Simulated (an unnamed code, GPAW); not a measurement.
# Photoemission of Si(111) with SH on 25 % of the top atoms and H on the rest, part 2 of 3

What would XPS and angle-resolved spectra of Si(111) with SH on 25 % of the top atoms and H on the rest look like?

The unnamed code and GPAW 26.7.0; DFT, PBE, plane-wave PAW, default files, scalar-relativistic (the session's first sound run).

So far, ionisation potential, upper face (eV): step 2 (relaxation) 4.93.

### 3. Bands by layer (continued)

This run's widths, added to any smearing of the DOS itself: Gaussian 0.15 eV, Lorentzian 0.1 eV plus 0.08 an eV of depth. Intensity against binding energy, zero at the valence-band maximum; values in % of the maximum within 13 eV:

```csv
binding energy (eV),21.2 eV,150 eV,600 eV,1486.7 eV,9251.7 eV
-1.0,1.43,1.62,2.09,2.05,1.18
-0.5,2.02,2.38,3.00,2.81,1.46
0.0,4.57,6.95,9.19,7.77,2.63
0.5,11.4,18.5,23.1,18.4,5.01
1.0,50.4,66.5,69.4,51.6,12.9
1.5,68.5,85.8,92.9,72.4,21.6
2.0,55.7,75.2,88.4,72.3,24.5
2.5,61.2,69.5,85.4,72.7,27.5
3.0,68.0,69.2,82.3,69.8,27.1
3.5,93.3,80.9,92.3,82.1,39.7
4.0,76.2,54.3,65.8,60.6,30.2
4.5,37.2,29.1,38.3,40.5,26.4
5.0,54.6,48.7,58.3,61.0,41.2
5.5,62.9,49.2,61.3,67.5,49.5
6.0,46.4,39.3,60.7,75.9,63.4
6.5,41.7,37.3,69.1,93.5,83.1
7.0,25.9,23.3,46.2,64.8,59.1
7.5,21.6,19.8,42.0,60.9,56.9
8.0,19.2,19.2,43.8,65.7,63.1
8.5,17.8,20.7,51.8,80.3,79.1
9.0,18.1,24.0,62.9,99.0,98.7
9.5,15.1,21.9,60.3,96.6,97.6
10.0,12.0,18.3,49.8,79.6,80.3
10.5,8.73,14.7,40.4,65.0,66.0
11.0,5.26,10.6,28.7,46.2,46.9
11.5,-,7.85,19.5,30.8,30.8
12.0,-,7.04,14.2,20.8,19.4
12.5,-,9.55,16.1,21.6,18.1
13.0,-,18.2,27.8,35.3,27.5
13.5,-,32.8,48.4,60.2,45.5
14.0,-,24.3,35.9,44.7,33.8
14.5,-,11.2,16.8,21.1,16.2
15.0,-,5.82,8.91,11.3,8.82
```

Maxima picked by a test of local sharpness, so broad peaks and shoulders can be missing; peaks within 0.45 eV of a curve's cut are left out. Valence peaks, by row, the first 40 of 50 rows:

```csv
photon energy (eV),binding energy (eV),height (% of the maximum within 13 eV),main shell,its share (%)
21.2,8.951,18.2,H 1s,57.05
21.2,8.151,19.43,H 1s,62.93
21.2,6.501,42.01,H 1s,59.66
21.2,5.551,63.29,H 1s,58.9
21.2,3.651,100,H 1s,61.45
21.2,2.801,72.4,H 1s,48.94
21.2,1.301,84.78,S 3p,62.01
150,13.6,33.72,S 3s,89.14
150,9.001,24.03,Si 3s,60.64
150,6.501,37.55,S 3p,33.77
150,5.501,49.32,S 3p,58.7
150,5.101,50.63,S 3p,58.49
150,3.501,81.36,S 3p,50.44
150,2.851,69.96,S 3p,46.76
150,2.351,72.36,S 3p,47
150,1.851,79.4,S 3p,53.02
150,1.301,100,S 3p,71.83
150,0.4514,19.15,Si 3p,62.85
600,13.6,49.73,S 3s,89.07
600,9.051,63.31,Si 3s,81.3
600,6.551,69.89,Si 3s,59.63
600,5.751,63.59,Si 3s,42.56
600,5.101,60.4,S 3p,36.51
600,3.501,92.85,Si 3p,46.94
600,2.801,84.7,Si 3p,57.86
600,2.351,89.87,Si 3p,60.28
600,1.851,92.91,Si 3p,57.52
600,1.301,100,S 3p,53.5
600,0.4514,24.35,Si 3p,75.12
1487,13.6,61.79,S 3s,88.89
1487,9.101,100,Si 3s,90
1487,7.301,63.46,Si 3s,83.6
1487,6.551,94.99,Si 3s,77.49
1487,5.901,76.9,Si 3s,67.77
1487,5.151,63.5,Si 3s,46.51
1487,3.501,82.64,Si 3p,41.21
1487,2.801,72.36,Si 3p,55.03
1487,2.351,76.27,Si 3p,58.01
1487,1.801,75.8,Si 3p,58.16
1487,1.301,74.23,Si 3p,45.58
```

From the valence-band maximum. Planar mean, electrostatic potential against z:

z (Å), planar mean, electrostatic potential (eV) and a bar from the least value:
```
        0        4.8 ##############################
        1        4.7 ##############################
        2        4.7 ##############################
        3        4.7 ##############################
        4        4.7 ##############################
        5        4.7 ##############################
        6        4.5 #############################
        7        2.1 #########################
        8       -4.0 #############
        9      -11.0 
       10        0.0 #####################
       11       -1.9 #################
       12      -11.2 
       13       -2.0 #################
       14        0.1 #####################
       15      -11.0 
       16       -4.1 #############
       17        1.9 ########################
       18        2.4 #########################
       19        4.8 ##############################
       20        4.9 ##############################
       21        4.9 ##############################
       22        4.9 ##############################
       23        4.9 ##############################
       24        4.9 ##############################
```

Shapes are the site's partial DOS without matrix elements, which overweights lines from ligand s bands. Table of intensity by emission energy less the core level's binding energy, zero at the valence-band maximum; read off at these points; 7 of 10 lines; values in % of the unpolarised maximum:

| emission energy less the core level's binding energy (eV) | S K-beta | S K-beta, E along x | S K-beta, E along y | S K-beta, E along z | S L2,3 | Si K-beta | Si K-beta, E along x |
| --- | --- | --- | --- | --- | --- | --- | --- |
| -15.00 | 0.975 | 1.25 | 0.637 | 1.04 | 15.3 | 0.826 | 0.754 |
| -14.50 | 1.36 | 1.82 | 0.824 | 1.42 | 31.0 | 1.03 | 0.890 |
| -14.00 | 1.96 | 2.74 | 1.11 | 2.02 | 70.9 | 1.34 | 1.08 |
| -13.50 | 2.29 | 3.21 | 1.28 | 2.37 | 96.8 | 1.61 | 1.30 |
| -13.00 | 1.94 | 2.58 | 1.13 | 2.10 | 50.6 | 1.73 | 1.55 |
| -12.50 | 1.64 | 2.01 | 1.00 | 1.92 | 22.8 | 2.02 | 1.96 |
| -12.00 | 1.63 | 1.83 | 0.995 | 2.06 | 12.4 | 2.69 | 2.72 |
| -11.50 | 1.83 | 1.90 | 1.07 | 2.53 | 8.17 | 4.02 | 4.14 |
| -11.00 | 2.24 | 2.16 | 1.21 | 3.36 | 6.44 | 6.13 | 6.42 |
| -10.50 | 2.85 | 2.59 | 1.41 | 4.56 | 5.70 | 8.86 | 9.42 |
| -10.00 | 3.70 | 3.19 | 1.68 | 6.22 | 5.21 | 11.6 | 12.4 |
| -9.50 | 4.79 | 4.02 | 2.02 | 8.34 | 4.81 | 14.4 | 15.7 |
| -9.00 | 6.17 | 5.16 | 2.48 | 10.9 | 4.47 | 15.5 | 17.1 |
| -8.50 | 7.71 | 6.70 | 3.06 | 13.4 | 3.54 | 15.0 | 16.6 |
| -8.00 | 9.75 | 9.17 | 3.96 | 16.1 | 2.99 | 14.6 | 16.0 |
| -7.50 | 12.8 | 13.6 | 5.50 | 19.2 | 2.36 | 16.5 | 17.3 |
| -7.00 | 18.5 | 22.5 | 8.45 | 24.4 | 2.25 | 22.3 | 21.4 |
| -6.50 | 28.0 | 38.3 | 13.5 | 32.1 | 3.06 | 30.2 | 27.5 |
| -6.00 | 40.4 | 64.7 | 21.6 | 34.8 | 5.74 | 28.2 | 26.5 |
| -5.50 | 53.1 | 94.3 | 31.0 | 33.9 | 12.7 | 25.7 | 22.9 |
| -5.28 | 54.6 | 98.7 | 33.1 | 31.9 | 17.6 | 25.4 | 22.5 |
| -5.00 | 52.0 | 92.1 | 32.5 | 31.5 | 21.3 | 26.6 | 24.0 |
| -4.50 | 41.5 | 55.9 | 26.7 | 41.8 | 7.56 | 37.2 | 34.2 |
| -4.00 | 51.8 | 45.1 | 32.5 | 77.9 | 7.60 | 64.1 | 57.3 |
| -3.50 | 71.0 | 48.0 | 46.6 | 118 | 11.7 | 78.1 | 73.4 |
| -3.00 | 70.2 | 44.5 | 64.7 | 101 | 6.25 | 88.6 | 84.6 |
| -2.50 | 71.3 | 45.4 | 101 | 67.7 | 3.34 | 97.4 | 99.5 |
| -2.00 | 79.7 | 51.9 | 145 | 41.8 | 2.04 | 99.3 | 104 |
| -1.50 | 96.2 | 61.7 | 192 | 34.6 | 1.44 | 89.1 | 88.9 |
| -1.38 | 99.6 | 63.9 | 202 | 32.8 | 1.19 | 83.7 | 83.8 |
| -1.00 | 76.0 | 49.2 | 157 | 21.5 | 0.796 | 63.1 | 69.4 |
| -0.50 | 29.6 | 19.8 | 59.5 | 9.45 | 0.519 | 35.0 | 44.0 |
| 0.00 | 13.2 | 9.17 | 25.0 | 5.58 | 0.378 | 17.8 | 22.4 |
| 0.50 | 7.38 | 5.30 | 13.0 | 3.86 | 0.301 | 7.76 | 8.94 |
| 1.00 | 4.88 | 3.61 | 8.12 | 2.89 | 0.265 | 4.66 | 5.10 |

Sums over each group's atoms; left-over states aren't shared out by site. Site centres, by row:

```csv
group,element,shell,occupied states,centre of occupied part (eV),centre up to the window's top (eV)
adsorbate,S,3s,1.7,-11.85,-10.6
adsorbate,S,3p,4.503,-3.493,-2.414
adsorbate,H,1s,3.961,-5.593,-2.845
layer 1,Si,3s,4.629,-8.128,-5.131
layer 1,Si,3p,10.7,-3.859,-1.281
layer 2,Si,3s,4.736,-7.86,-4.882
layer 2,Si,3p,11.22,-3.616,-1.25
layer 3,Si,3s,4.736,-7.864,-4.892
layer 3,Si,3p,11.13,-3.679,-1.263
middle,Si,3s,4.731,-7.872,-4.871
middle,Si,3p,11.13,-3.681,-1.252
other layers,Si,3s,9.303,-8.006,-5.018
other layers,Si,3p,22.05,-3.645,-1.232
other layers,H,1s,4.167,-5.092,-2.978
```

Table of broadened DOS, unweighted empty DOS by E, zero at the valence-band maximum; read off at these points:

```csv
E (eV),"broadened DOS, unweighted empty DOS (states/eV/cell)"
-0.93,0
-0.83,0
-0.63,0
-0.53,0
-0.43,0
-0.23,0
-0.13,0
-0.03,0
0.17,3.2e-4
0.27,0.00179
0.47,0.0319
0.57,0.104
0.67,0.282
0.87,1.26
0.97,2.07
1.07,2.90
1.27,3.78
1.37,3.92
1.47,4.37
1.67,7.38
1.77,9.64
1.87,11.7
2.07,13.6
2.17,13.8
2.27,14.0
2.47,15.6
2.57,16.6
2.67,17.4
2.87,18.2
2.97,18.5
3.17,19.6
3.27,20.6
3.37,21.7
3.57,22.2
3.67,21.5
3.77,20.9
3.97,23.3
4.07,26.6
```

Recipe: projected DOS times atomic cross section and asymmetry factor (unpolarised light, 54.7° from the beam), occupied states only, Fermi edge at 77 K, a Lorentzian width of 0.1 eV growing by 0.08 eV per eV of binding energy, and a resolution of 0.15 eV. Each atom is damped by exp[−depth/(λ cos θ)], θ = 75° from the normal, λ from the universal curve. Curves are cut 10 eV under the photon energy, above any shell that the free atom's threshold puts out of reach, or at the lower edge of the window: 11.2 eV at 21.2 eV, 15.5 eV at 150 eV, 15.5 eV at 600 eV, 15.5 eV at 1486.7 eV and 15.5 eV at 9251.7 eV. Matrix elements of the solid and inelastic losses aren't modelled, nor non-dipole terms, which matter above 3 keV.

Share of each shell in the spectrum's area (%), by photon energy:

```
shell  21.2 eV  150 eV  600 eV  1486.7 eV  9251.7 eV
 S 3s      0.0    13.9    13.8       14.7       14.7
 S 3p     33.1    39.4    19.8       10.2        1.9
 H 1s     49.0     2.7     0.3        0.1        0.0
Si 3s      4.7    14.9    35.8       54.0       77.7
Si 3p     13.2    29.2    30.3       21.0        5.6
```

Regions along c: top from 15.2 to 21.9 Å, middle from 9.8 to 15.2 Å, bottom from 3.0 to 9.8 Å.

The largest force component on a free atom is 0.010 eV/Å, so the atoms are at rest for these settings too.

### 4. GPAW: core holes

This step: DFT, PBE, PAW datasets of GPAW, plane waves, scalar-relativistic (GPAW 26.7.0).

Core holes in GPAW use datasets generated with one core electron removed, a separate route to the same levels.

File run.py:

```python
import json
import numpy as np
from ase import Atoms
from ase.parallel import paropen
from gpaw import GPAW, PW, FermiDirac, Mixer, MixerDif, setup_paths

setup_paths.insert(0, '.')
atoms = Atoms(['H', 'S', 'H', 'H', 'H', 'Si', 'Si', 'Si', 'Si', 'Si', 'Si', 'Si', 'Si', 'Si', 'Si', 'Si', 'Si', 'Si', 'Si', 'Si', 'Si', 'Si', 'Si', 'Si', 'Si', 'Si', 'Si', 'Si', 'Si', 'H', 'H', 'H', 'H'],
              cell=[[7.67918, 0.0, 0.0], [3.83959, 6.650365, 0.0], [0.0, 0.0, 24.923777]],
              scaled_positions=[[0.095612, 0.080567, 0.71952], [-0.011033, -0.013822, 0.710618], [0.498136, -0.000715, 0.683852], [8.3e-05, 0.497205, 0.68394], [0.500642, 0.499304, 0.684354], [-0.000115, -0.001149, 0.623545], [0.499015, -0.0007, 0.623484], [6.4e-05, 0.498291, 0.623584], [0.500006, 0.498815, 0.624112], [0.832354, 0.332817, 0.592401], [0.333384, 0.332811, 0.59263], [0.832796, 0.831943, 0.592643], [0.333736, 0.831221, 0.592377], [0.833378, 0.333512, 0.497603], [0.333411, 0.333124, 0.497819], [0.833594, 0.833673, 0.497722], [0.333295, 0.833429, 0.497571], [0.166661, 0.166779, 0.465583], [0.666586, 0.166988, 0.46562], [0.166949, 0.666414, 0.465635], [0.666813, 0.666885, 0.465577], [0.166667, 0.166667, 0.370881], [0.666667, 0.166667, 0.370881], [0.166667, 0.666667, 0.370881], [0.666667, 0.666667, 0.370881], [0.0, 0.0, 0.339435], [0.5, 0.0, 0.339435], [0.0, 0.5, 0.339435], [0.5, 0.5, 0.339435], [0.0, 0.0, 0.280856], [0.5, 0.0, 0.280856], [0.0, 0.5, 0.280856], [0.5, 0.5, 0.280856]],
              pbc=(True, True, False))
params = dict(mode=PW(500),
              xc='PBE',
              kpts={'size': (3, 3, 1), 'gamma': True},
              occupations=FermiDirac(0.02),
              nbands=-23,
              maxiter=200,
              txt='gs.txt',
              mixer=Mixer(0.05, 8, 80),
              poissonsolver={'dipolelayer': 'xy'})
atoms.calc = calc = GPAW(**params)
atoms.get_potential_energy()
ef = calc.get_fermi_level()
nk, ns = len(calc.get_ibz_k_points()), calc.get_number_of_spins()
out = dict(free=atoms.get_potential_energy(force_consistent=True), ef=ef, nel=calc.get_number_of_electrons(), cell=atoms.cell[:], frac=atoms.get_scaled_positions(wrap=False),
           eig=[[calc.get_eigenvalues(k, s) for k in range(nk)] for s in range(ns)], forces=atoms.get_forces(apply_constraint=False))
out['v'] = calc.get_electrostatic_potential().mean(axis=(0, 1))
out['site_potential'] = calc.get_atomic_electrostatic_potentials()
e0 = out['free'] + calc.get_reference_energy()
out['levels'] = {}
for i in [1, 5, 8, 9]:
    hole = atoms.copy()
    hole.calc = GPAW(**{**params, 'charge': -1, 'txt': f'hole{i}.txt', 'setups': {**params.get('setups', {}), i: 'hole' + params.get('setups', {}).get(atoms[i].symbol, '')}})
    out['levels'][i] = hole.get_potential_energy(force_consistent=True) + hole.calc.get_reference_energy() - e0
    with paropen('out.json', 'w') as f:
        json.dump(out, f, default=lambda a: a.tolist())
```

On the command line:

```bash
> gpaw-setup -f PBE H > setup.log
> gpaw-setup -f PBE S > setup.log
> gpaw-setup -f PBE Si > setup.log
> gpaw-setup -f PBE --core-hole=2p,1.0 --name=hole Si > setup.log
> gpaw-setup -f PBE --core-hole=2p,1.0 --name=hole S > setup.log
> OMP_NUM_THREADS=1 mpirun -n 8 gpaw python run.py > run.log
```

Numbers from this step:

* free energy: -160.3509 eV
* Fermi energy: -0.1778 eV
* gap on the k-mesh: 1.107 eV
* ionisation potential, upper face: 4.923 eV
* upper vacuum level less the lowest empty level (Kohn–Sham affinity): 3.817 eV
* ionisation potential, lower face: 4.667 eV

[end of part 2 of 3]

[Logs are printed without paths, hosts, clocks, repeated set-up lines and the standing remarks that a program may print on its own settings, such as how far it seeks lower states.]

[Hosts, paths, dates, database ids (printed as entryN), source tags and the programs' standing remarks are cut or masked in the printed files.]

[Maps of the electrostatic potential energy from the unnamed code leave out the sawtooth potential of an applied field or a dipole correction, so their vacuum need not be flat; work functions include it.]
